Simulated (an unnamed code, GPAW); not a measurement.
**Geometry or basis: what sets the conductance of ethene-1,2-dithiol between two Ag chains**

Aim: the conductance of ethene-1,2-dithiol between two Ag chains after relaxation, and whether geometry, basis or functional moves it most.

Method: unnamed-code plane waves; relaxation of the junction with the lead ends held; PAW set soft_1, in the first sound run; inputs show where later runs differ, in GPAW 26.7.0 and the unnamed code.

**1. The starting structure**

The cell holds 20 atoms: 14 Ag, 2 S, 2 H and 2 C. Cell: a = 9.478 Å, b = 9.000 Å, c = 41.596 Å, α = 90.0°, β = 90.0°, γ = 90.0°. Regions: left lead, 7 atoms (7 Ag); channel, 6 atoms (2 S, 2 H and 2 C); right lead, 7 atoms (7 Ag). Vacuum lies along a and b. The structure is stacked along c, and the current runs across the ab planes.

**2. Relaxation**

Transmission follows bond lengths closely, so the atoms between the held lead ends are relaxed first, from a slightly shaken start that lets symmetry break.

input.yaml

```yaml
crystal:
  lattice:
    - [9.4776996401, 0.0, 0.0]
    - [0.0, 9.0, 0.0]
    - [0.0, 0.0, 41.5959172106]
  atoms:
    - { symbol: Ag, position: [0.5, 0.5, 0.0319742919] }
    - { symbol: Ag, position: [0.5, 0.5, 0.0959228758] }
    - { symbol: Ag, position: [0.5, 0.5, 0.1598714597] }
    - { symbol: Ag, position: [0.5, 0.5, 0.2238200435] }
    - { symbol: Ag, position: [0.5, 0.5, 0.2877686274] }
    - { symbol: Ag, position: [0.4988615324, 0.5040122503, 0.3527246669] }
    - { symbol: Ag, position: [0.5010041548, 0.5013804473, 0.4153127197] }
    - { symbol: S, position: [0.3400168288, 0.4969992769, 0.461419346] }
    - { symbol: H, position: [0.6400812013, 0.4998128933, 0.4801011039] }
    - { symbol: C, position: [0.4275433955, 0.4963744986, 0.4979019706] }
    - { symbol: C, position: [0.567767182, 0.501997609, 0.5012444578] }
    - { symbol: H, position: [0.3614143583, 0.4992029833, 0.5189619963] }
    - { symbol: S, position: [0.6609852969, 0.4959458609, 0.537891146] }
    - { symbol: Ag, position: [0.506764221, 0.4914960325, 0.583319471] }
    - { symbol: Ag, position: [0.4977092353, 0.5003885055, 0.6470459777] }
    - { symbol: Ag, position: [0.5, 0.5, 0.7122313726] }
    - { symbol: Ag, position: [0.5, 0.5, 0.7761799565] }
    - { symbol: Ag, position: [0.5, 0.5, 0.8401285403] }
    - { symbol: Ag, position: [0.5, 0.5, 0.9040771242] }
    - { symbol: Ag, position: [0.5, 0.5, 0.9680257081] }
kpoints:
  mp_grid: { grid: [1, 1, 2] }
hamiltonian:
  xc: pbe
  pseudopotentials: { kind: paw, paw: { folder: soft_1 } }
scf:
  occupations: { method: fermi_dirac, width: 0.1 }
relax:
  f_tol: 0.03
  max_steps: 80
  constraints: [{ sites: [0, 1, 2, 3, 4, 15, 16, 17, 18, 19] }]
```

Run with:

```
$ dft run input.yaml --threads 4 --pin off --max-ram 8192MiB --backend cpu --events-out ev --progress --plain --runs-dir out
```

Numbers of over 12 decimals in the logs are rounded to 6 here.

What it wrote:

```text
Engine: dft, x86_64-unknown-linux-gnu
Pseudopotentials: kind: paw
Pseudopotential: Ag, paw, valence charge 19, recommended cutoff 420 eV (normal), soft_1/Ag.paw
Pseudopotential: S, paw, valence charge 6, recommended cutoff 420 eV (normal), soft_1/S.paw
Pseudopotential: H, paw, valence charge 1, recommended cutoff 420 eV (normal), soft_1/H.paw
Pseudopotential: C, paw, valence charge 4, recommended cutoff 420 eV (normal), soft_1/C.paw
Functional definition: PBE
  parameter kappa = 0.804
  parameter beta = 0.066725
  exchange = pbe_x(kappa = kappa, mu = beta*pi^2/3)
  correlation = pbe_c(beta = beta)
Crystal: 20 atoms, lattice volume = 3548.102 Å³
Basis set: ecut = 420 eV, 69267 PW (Γ), exchange–correlation on 128×128×576 points (8 copies of the dense FFT grid, shifted against one another)
Bands: 173, of which v1, the nominal top of the filled ones, is band 144 counted from 1 (143 counted from 0)
Symmetry: 1 space group operations
Space group: P1 (ITA 1), of the structure as read, at distance tolerance 1.5e-4 Å
k-points: 2
Non-local potential: Ag, projectors of the file, l = 0: 3, l = 1: 2, l = 2: 2, l = 3: 1
Non-local potential: S, projectors of the file, l = 0: 2, l = 1: 2, l = 2: 1
Non-local potential: H, projectors of the file, l = 0: 2, l = 1: 1
Non-local potential: C, projectors of the file, l = 0: 2, l = 1: 2, l = 2: 1
PAW form: soft (Blöchl's): semilocal exchange-correlation on the pseudo side does not see the compensation charge
PAW one-centre angular grid: Ag, 590 points (default); XC on 64 Gauss nodes
PAW one-centre angular grid: S, 110 points (default); XC on 64 Gauss nodes
PAW one-centre angular grid: H, 110 points (default); XC on 64 Gauss nodes
PAW one-centre angular grid: C, 110 points (default); XC on 64 Gauss nodes
Initial density: superposition of atomic densities (neutral atoms: chi_scale 0, normalization atom)
Initial wavefunctions: pseudopotential atomic-orbital guess
Functional: x = pbe(κ = 0.804, μ = 0.219515), c = pbe(β = 0.066725)
SCF iter   1: F=—  HF=-108591.384040 eV  |F-HF|=—  |Δ(HF+E_count)|=         —  Δρ=1.63e-2  dr2=2.11e1  ethr=3.10e-3  ⟨swp⟩=9.0  Hψ=1764  notcnv=0  defer=4
preconditioner: auto → LDOS  [insulator: Δε(μ)=0.304 eV  Ē_g=6.371 eV  σ=0.100 eV  W_gap=0.64  n_scr=362 (ndim 8)  ℏωp=8.2 eV  f_vac=0.774  D(μ)=6.32/eV (n_scr^D=6)  ε∞_Penn≈2.7  β→1.0]
SCF iter   2: F=—  HF=-108613.663256 eV  |F-HF|=—  |Δ(HF+E_count)|=    2.23e1  Δρ=3.61e-2  dr2=3.36e2  ethr=3.10e-3  ⟨swp⟩=5.5  Hψ=925  notcnv=0  defer=26  recentre
SCF iter   3: F=—  HF=-108587.878727 eV  |F-HF|=—  |Δ(HF+E_count)|=    2.58e1  Δρ=8.28e-3  dr2=8.53e0  ethr=3.10e-3  ⟨swp⟩=4.0  Hψ=867  notcnv=0  defer=14
SCF iter   4: F=—  HF=-108586.988395 eV  |F-HF|=—  |Δ(HF+E_count)|=   8.90e-1  Δρ=5.46e-3  dr2=3.80e0  ethr=2.96e-3  ⟨swp⟩=2.0  Hψ=606  notcnv=0  defer=24
SCF iter   5: F=—  HF=-108586.797369 eV  |F-HF|=—  |Δ(HF+E_count)|=   1.91e-1  Δρ=3.40e-3  dr2=2.77e0  ethr=1.32e-3  ⟨swp⟩=1.0  Hψ=398  notcnv=0  defer=26
SCF iter   6: F=—  HF=-108586.704049 eV  |F-HF|=—  |Δ(HF+E_count)|=   9.33e-2  Δρ=1.76e-3  dr2=1.79e-1  ethr=9.63e-4  ⟨swp⟩=2.0  Hψ=400  notcnv=0  defer=26
SCF iter   7: F=—  HF=-108586.684790 eV  |F-HF|=—  |Δ(HF+E_count)|=   1.93e-2  Δρ=4.18e-4  dr2=1.79e-2  ethr=6.21e-5  ⟨swp⟩=2.0  Hψ=494  notcnv=0  defer=26
SCF iter   8: F=—  HF=-108586.685350 eV  |F-HF|=—  |Δ(HF+E_count)|=   5.60e-4  Δρ=2.80e-4  dr2=4.22e-3  ethr=6.21e-6  ⟨swp⟩=2.0  Hψ=506  notcnv=0  defer=26
SCF iter   9: F=—  HF=-108586.684593 eV  |F-HF|=—  |Δ(HF+E_count)|=   7.57e-4  Δρ=9.39e-5  dr2=6.11e-4  ethr=1.46e-6  ⟨swp⟩=2.0  Hψ=492  notcnv=0  defer=26
SCF iter  10: F=—  HF=-108586.684536 eV  |F-HF|=—  |Δ(HF+E_count)|=   5.71e-5  Δρ=3.78e-5  dr2=8.38e-5  ethr=2.12e-7  ⟨swp⟩=3.0  Hψ=499  notcnv=0  defer=26
SCF iter  11: F=—  HF=-108586.684549 eV  |F-HF|=—  |Δ(HF+E_count)|=   1.30e-5  Δρ=2.05e-5  dr2=2.82e-5  ethr=7.81e-9  ⟨swp⟩=5.0  Hψ=1276  notcnv=0
SCF iter  12: F=-108586.684551 eV  HF=-108586.684555 eV  |F-HF|=4.05e-6  |Δ(HF+E_count)|=   6.43e-6  Δρ=1.37e-5  dr2=1.22e-5  ethr=7.81e-9  ⟨swp⟩=4.0  Hψ=1065  notcnv=0
SCF 1 converged in 12 iterations: F = -108586.684551 eV  dr2 = 1.22e-5
  greatest PAW one-centre occupation: 1.001 electrons in one spin orbital (limit 2), on the Ag atom at site 13 (counted from 0), in its partial waves of l = 0
relax step   1: F+E_penalty+E_count = -108586.68455140 eV  Δ(F+E_penalty+E_count) = +0.000e0 eV  max|allowed force component| = 2.692e0 eV/Å  Δτ_max = 0.0000 Å  (12 SCF iters, dr2 threshold 2.25e-5 eV, accepted)
Initial density: handed on by an earlier stage of this run
Initial wavefunctions: those handed on with the density
iter 1 solved again at ethr=1.70e-4 eV; its pass at ethr=3.10e-3 eV (dr2=4.89e-1 eV) is discarded
SCF iter   1: F=—  HF=-108586.804046 eV  |F-HF|=—  |Δ(HF+E_count)|=         —  Δρ=2.07e-3  dr2=3.93e-1  ethr=1.70e-4  ⟨swp⟩=1.5  Hψ=1138  notcnv=0  defer=26
preconditioner: auto → LDOS  [metal: Δε(μ)=0.034 eV  Ē_g=6.611 eV  σ=0.100 eV  W_gap=0.08  n_scr=362 (ndim 8)  ℏωp=8.3 eV  f_vac=0.786  D(μ)=11.30/eV (n_scr^D=26)  β→1.0]
SCF iter   2: F=—  HF=-108586.784897 eV  |F-HF|=—  |Δ(HF+E_count)|=   1.91e-2  Δρ=8.39e-4  dr2=4.22e-2  ethr=1.37e-4  ⟨swp⟩=2.0  Hψ=510  notcnv=0  defer=26
SCF iter   3: F=—  HF=-108586.784646 eV  |F-HF|=—  |Δ(HF+E_count)|=   2.51e-4  Δρ=5.35e-4  dr2=3.00e-2  ethr=1.47e-5  ⟨swp⟩=3.0  Hψ=610  notcnv=0  defer=26
SCF iter   4: F=—  HF=-108586.780342 eV  |F-HF|=—  |Δ(HF+E_count)|=   4.30e-3  Δρ=2.37e-4  dr2=3.50e-3  ethr=1.04e-5  ⟨swp⟩=2.0  Hψ=532  notcnv=0  defer=26
SCF iter   5: F=—  HF=-108586.779802 eV  |F-HF|=—  |Δ(HF+E_count)|=   5.41e-4  Δρ=1.27e-4  dr2=9.47e-4  ethr=1.22e-6  ⟨swp⟩=2.0  Hψ=496  notcnv=0  defer=26
SCF iter   6: F=—  HF=-108586.779855 eV  |F-HF|=—  |Δ(HF+E_count)|=   5.35e-5  Δρ=8.35e-5  dr2=3.43e-4  ethr=3.29e-7  ⟨swp⟩=2.0  Hψ=494  notcnv=0  defer=26
SCF iter   7: F=—  HF=-108586.779899 eV  |F-HF|=—  |Δ(HF+E_count)|=   4.42e-5  Δρ=4.07e-5  dr2=1.04e-4  ethr=1.19e-7  ⟨swp⟩=2.0  Hψ=556  notcnv=0  defer=26
SCF iter   8: F=-108586.779875 eV  HF=-108586.779893 eV  |F-HF|=1.83e-5  |Δ(HF+E_count)|=   6.10e-6  Δρ=1.96e-5  dr2=2.69e-5  ethr=3.47e-8  ⟨swp⟩=3.0  Hψ=1196  notcnv=0
SCF 2 converged in 8 iterations: F = -108586.779875 eV  dr2 = 2.69e-5
relax step   2: F+E_penalty+E_count = -108586.77987491 eV  Δ(F+E_penalty+E_count) = -9.532e-2 eV  max|allowed force component| = 1.034e0 eV/Å  Δτ_max = 0.1409 Å  (8 SCF iters, dr2 threshold 1.00e-4 eV, accepted)
SCF iter   1: F=—  HF=-108586.893552 eV  |F-HF|=—  |Δ(HF+E_count)|=         —  Δρ=2.19e-3  dr2=2.88e-1  ethr=2.53e-3  ⟨swp⟩=4.0  Hψ=746  notcnv=0  defer=26
[...]
[... from here on, the SCF cycles and remarks between the steps are left out ...]
relax step   4: F+E_penalty+E_count = -108586.90761400 eV  Δ(F+E_penalty+E_count) = -3.897e-2 eV  max|allowed force component| = 3.205e-1 eV/Å  Δτ_max = 0.2000 Å  (6 SCF iters, dr2 threshold 3.71e-5 eV, accepted)
relax step   5: F+E_penalty+E_count = -108586.94418962 eV  Δ(F+E_penalty+E_count) = -3.658e-2 eV  max|allowed force component| = 1.430e-1 eV/Å  Δτ_max = 0.1981 Å  (7 SCF iters, dr2 threshold 2.42e-5 eV, accepted)
relax step   6: F+E_penalty+E_count = -108586.96275767 eV  Δ(F+E_penalty+E_count) = -1.857e-2 eV  max|allowed force component| = 6.476e-2 eV/Å  Δτ_max = 0.2000 Å  (9 SCF iters, dr2 threshold 4.07e-6 eV, accepted)
relax step   7: F+E_penalty+E_count = -108586.97341583 eV  Δ(F+E_penalty+E_count) = -1.066e-2 eV  max|allowed force component| = 8.044e-2 eV/Å  Δτ_max = 0.1907 Å  (11 SCF iters, accepted)
relax step   8: F+E_penalty+E_count = -108586.97749959 eV  Δ(F+E_penalty+E_count) = -4.084e-3 eV  max|allowed force component| = 7.564e-2 eV/Å  Δτ_max = 0.1327 Å  (10 SCF iters, dr2 threshold 1.33e-6 eV, accepted)
relax step   9: F+E_penalty+E_count = -108586.97899625 eV  Δ(F+E_penalty+E_count) = -1.497e-3 eV  max|allowed force component| = 1.744e-1 eV/Å  Δτ_max = 0.0507 Å  (9 SCF iters, dr2 threshold 5.06e-6 eV, accepted)
relax step  10: F+E_penalty+E_count = -108586.98060696 eV  Δ(F+E_penalty+E_count) = -1.611e-3 eV  max|allowed force component| = 1.984e-2 eV/Å  Δτ_max = 0.0478 Å  (5 SCF iters, dr2 threshold 2.69e-5 eV, accepted)
relax step  11: F+E_penalty+E_count = -108586.98062021 eV  Δ(F+E_penalty+E_count) = -1.325e-5 eV  max|allowed force component| = 1.927e-2 eV/Å  Δτ_max = 0.0000 Å  (6 SCF iters, accepted)
relax step  12: F+E_penalty+E_count = -108586.98094807 eV  Δ(F+E_penalty+E_count) = -3.279e-4 eV  max|allowed force component| = 2.631e-2 eV/Å  Δτ_max = 0.0453 Å  (9 SCF iters, accepted)
relax step  13: F+E_penalty+E_count = -108586.98138024 eV  Δ(F+E_penalty+E_count) = -4.322e-4 eV  max|allowed force component| = 3.982e-2 eV/Å  Δτ_max = 0.1108 Å  (11 SCF iters, accepted)
relax step  14: F+E_penalty+E_count = -108586.98162175 eV  Δ(F+E_penalty+E_count) = -2.415e-4 eV  max|allowed force component| = 3.382e-2 eV/Å  Δτ_max = 0.0655 Å  (6 SCF iters, dr2 threshold 1.59e-6 eV, accepted)
relax step  15: F+E_penalty+E_count = -108586.98193684 eV  Δ(F+E_penalty+E_count) = -3.151e-4 eV  max|allowed force component| = 1.806e-2 eV/Å  Δτ_max = 0.0814 Å  (9 SCF iters, accepted)
SCF iter   1: F=—  HF=-108586.982149 eV  |F-HF|=—  |Δ(HF+E_count)|=         —  Δρ=3.19e-4  dr2=3.45e-3  ethr=1.98e-5  ⟨swp⟩=3.5  Hψ=697  notcnv=0  defer=26
preconditioner: auto → LDOS  [metal: Δε(μ)=0.009 eV  Ē_g=6.606 eV  σ=0.100 eV  W_gap=0.02  n_scr=362 (ndim 8)  ℏωp=8.3 eV  f_vac=0.785  D(μ)=11.18/eV (n_scr^D=24)  β→1.0]
SCF iter   2: F=—  HF=-108586.982147 eV  |F-HF|=—  |Δ(HF+E_count)|=   2.16e-6  Δρ=2.34e-4  dr2=3.21e-3  ethr=1.20e-6  ⟨swp⟩=3.0  Hψ=775  notcnv=0  defer=26
SCF iter   3: F=—  HF=-108586.981191 eV  |F-HF|=—  |Δ(HF+E_count)|=   9.56e-4  Δρ=3.38e-5  dr2=4.32e-5  ethr=1.11e-6  ⟨swp⟩=2.0  Hψ=550  notcnv=0  defer=26
SCF iter   4: F=—  HF=-108586.982066 eV  |F-HF|=—  |Δ(HF+E_count)|=   8.75e-4  Δρ=1.90e-5  dr2=1.78e-5  ethr=1.50e-8  ⟨swp⟩=3.0  Hψ=600  notcnv=0  defer=26
SCF iter   5: F=—  HF=-108586.982063 eV  |F-HF|=—  |Δ(HF+E_count)|=   2.17e-6  Δρ=7.56e-6  dr2=2.77e-6  ethr=6.18e-9  ⟨swp⟩=2.0  Hψ=592  notcnv=0  defer=26
SCF iter   6: F=—  HF=-108586.982064 eV  |F-HF|=—  |Δ(HF+E_count)|=   2.23e-7  Δρ=3.76e-6  dr2=6.79e-7  ethr=9.60e-10  ⟨swp⟩=2.0  Hψ=592  notcnv=0  defer=26
SCF iter   7: F=—  HF=-108586.982064 eV  |F-HF|=—  |Δ(HF+E_count)|=   2.11e-7  Δρ=2.17e-6  dr2=2.39e-7  ethr=2.36e-10  ⟨swp⟩=2.0  Hψ=476  notcnv=0  defer=26
SCF iter   8: F=-108586.982064 eV  HF=-108586.982064 eV  |F-HF|=4.82e-8  |Δ(HF+E_count)|=   6.89e-8  Δρ=1.28e-6  dr2=9.35e-8  ethr=3.47e-11  ⟨swp⟩=5.0  Hψ=1258  notcnv=0
smearing: bands 143 to 144 share 2.045 electrons (they would hold 2.000 with every lower band full and every higher one empty; bands counted from 0; each is filled to between 0.4848 and 0.5425 of a full level; at each k-point the levels lie within 1.8e-2 eV, against a smearing width of 0.1000 eV). The entropy term TS of this state is 0.3341 eV
SCF 16 converged in 8 iterations: F = -108586.982064 eV  dr2 = 9.35e-8
relax step  16: F+E_penalty+E_count = -108586.98206379 eV  Δ(F+E_penalty+E_count) = -1.269e-4 eV  max|allowed force component| = 1.823e-2 eV/Å  Δτ_max = 0.0656 Å  (8 SCF iters, accepted)
SCF converged after 8 iterations
Free energy (F): -108586.982064 eV
Harris-Foulkes:  -108586.982064 eV  (|F-HF|=4.82e-8)
Internal energy: -108586.648002 eV  (E = F + TS)
E sigma→0 (E₀):  -108586.815033 eV
Entropy (-TS):   -0.334062 eV (-16.703 meV/atom)
Fermi energy:    -3.361665 eV
--- Per-component energies (eV) ---
  E_band       = -8599.587900
  E_kinetic    = 6977.741209
  E_local      = -98262.232002  (includes V_loc(G=0)·N_el)
  E_nonlocal   = 582.449382
  E_hartree    = 46145.983074
  E_xc         = -2482.772689
  E_vxc        = -3073.445722  (∫ρ·V_xc dr)
  E_paw        = -56836.720936  (= ΣΔE_a)
  E_vpaw       = -7116.067592  (= ΣTr[D̂ρ^β])
  E_aug_tail   = 0.003218  (compensation charges beyond the density's cutoff)
  E_ewald      = -4711.099259
  E_smearing   = -0.334062  (= −TS)
  E_closure    = 0.000000  (closes the sum)
  Σ components = -108586.982064   (vs F -108586.982064, Δ=0.00e0)
--- Forces (eV/Å), atoms counted from 1 ---
  atom   1  Ag     0.00010331     0.00003893    -0.01554707
  atom   2  Ag    -0.00044709    -0.00011215     0.01645543
  atom   3  Ag    -0.00369015    -0.00115286    -0.01683204
  atom   4  Ag     0.02330417     0.00620502     0.03267314
  atom   5  Ag    -0.02133524    -0.00244214     0.29077844
  atom   6  Ag    -0.00700447    -0.00273817    -0.00183684
  atom   7  Ag     0.00577622     0.00126273    -0.00486991
  atom   8  S     -0.00609010    -0.00541144    -0.00936162
  atom   9  H     -0.00428901    -0.00819091     0.00730040
  atom  10  C     -0.00701794     0.01097888     0.01528917
  atom  11  C      0.01212872     0.01169157    -0.01823374
  atom  12  H      0.00426270    -0.00682819    -0.00512233
  atom  13  S     -0.00061922    -0.00350477     0.00842335
  atom  14  Ag     0.00021986    -0.00180539     0.00146429
  atom  15  Ag     0.00183883    -0.00053665     0.00085998
  atom  16  Ag     0.02280676     0.00093832    -0.28477131
  atom  17  Ag    -0.02414001     0.00215895    -0.03259729
  atom  18  Ag     0.00388372    -0.00049006     0.01686125
  atom  19  Ag     0.00046057    -0.00003816    -0.01647266
  atom  20  Ag    -0.00011075     0.00002008     0.01555333
  max |Σ_I F_I| component: 4.36e-5 eV/Å
--- Relaxed structure (16 steps of the walk, 16 accepted, 0 SCFs on fresh bases) ---
  F+E_penalty+E_count = -108586.98206379 eV   max|allowed force component| = 1.823e-2 eV/Å
  atoms:
    - { symbol: Ag, position: [0.5, 0.5, 0.0319742919] }
    - { symbol: Ag, position: [0.5, 0.5, 0.095923] }
    - { symbol: Ag, position: [0.5, 0.5, 0.159871] }
    - { symbol: Ag, position: [0.5, 0.5, 0.223820] }
    - { symbol: Ag, position: [0.5, 0.5, 0.2877686274] }
    - { symbol: Ag, position: [0.581405, 0.524546, 0.350654] }
    - { symbol: Ag, position: [0.476725, 0.504875, 0.411405] }
    - { symbol: S, position: [0.342254, 0.500449, 0.460858] }
    - { symbol: H, position: [0.642519, 0.506717, 0.482539] }
    - { symbol: C, position: [0.426991, 0.502787, 0.496936] }
    - { symbol: C, position: [0.570528, 0.505359, 0.503162] }
    - { symbol: H, position: [0.354915, 0.502542, 0.517544] }
    - { symbol: S, position: [0.655409, 0.507664, 0.539224] }
    - { symbol: Ag, position: [0.520685, 0.505525, 0.588652] }
    - { symbol: Ag, position: [0.415259, 0.509077, 0.649439] }
    - { symbol: Ag, position: [0.5, 0.5, 0.712231] }
    - { symbol: Ag, position: [0.5, 0.5, 0.776180] }
    - { symbol: Ag, position: [0.5, 0.5, 0.840129] }
    - { symbol: Ag, position: [0.5, 0.5, 0.904077] }
    - { symbol: Ag, position: [0.5, 0.5, 0.968026] }
```

Run time: 3.4 min. Hardware: 4 threads of Intel Xeon Platinum 8488C (Sapphire Rapids), shared host; peak memory 5.3 GiB; 13 min of CPU time.

The steps of the relaxation:

```csv
step,energy less that of the first step (eV),largest force component (eV/Å)
1,0.0000,2.6920
2,-0.0953,1.0336
3,-0.1841,0.5014
4,-0.2231,0.3205
5,-0.2596,0.1430
6,-0.2782,0.0648
7,-0.2889,0.0804
8,-0.2929,0.0756
9,-0.2944,0.1744
10,-0.2961,0.0198
11,-0.2961,0.0193
12,-0.2964,0.0263
13,-0.2968,0.0398
14,-0.2971,0.0338
15,-0.2974,0.0181
16,-0.2975,0.0182
```

The atoms that moved most (Å):

```csv
atom,dx,dy,dz,length
Ag6,0.782,0.185,-0.086,0.808
Ag15,-0.781,0.078,0.100,0.792
Ag14,0.132,0.126,0.222,0.287
Ag7,-0.230,0.031,-0.163,0.283
S13,-0.053,0.105,0.055,0.130
H9,0.023,0.062,0.101,0.121
H12,-0.062,0.030,-0.059,0.090
C11,0.026,0.030,0.080,0.089
```

This step gave:

| Item | Value |
| --- | --- |
| free energy | -108586.9821 eV |
| smearing term TS | 0.3341 eV |
| symmetry operations | 1 |

The relaxation lowered the energy of the cell by 0.298 eV.

(Continued in part 2 of 4.)

[Logs are printed without paths, hosts, clocks, repeated set-up lines and the standing remarks that a program may print on its own settings, such as how far it seeks lower states.]

[Hosts, paths, dates, database ids (printed as entryN), source tags and the programs' standing remarks are cut or masked in the printed files.]
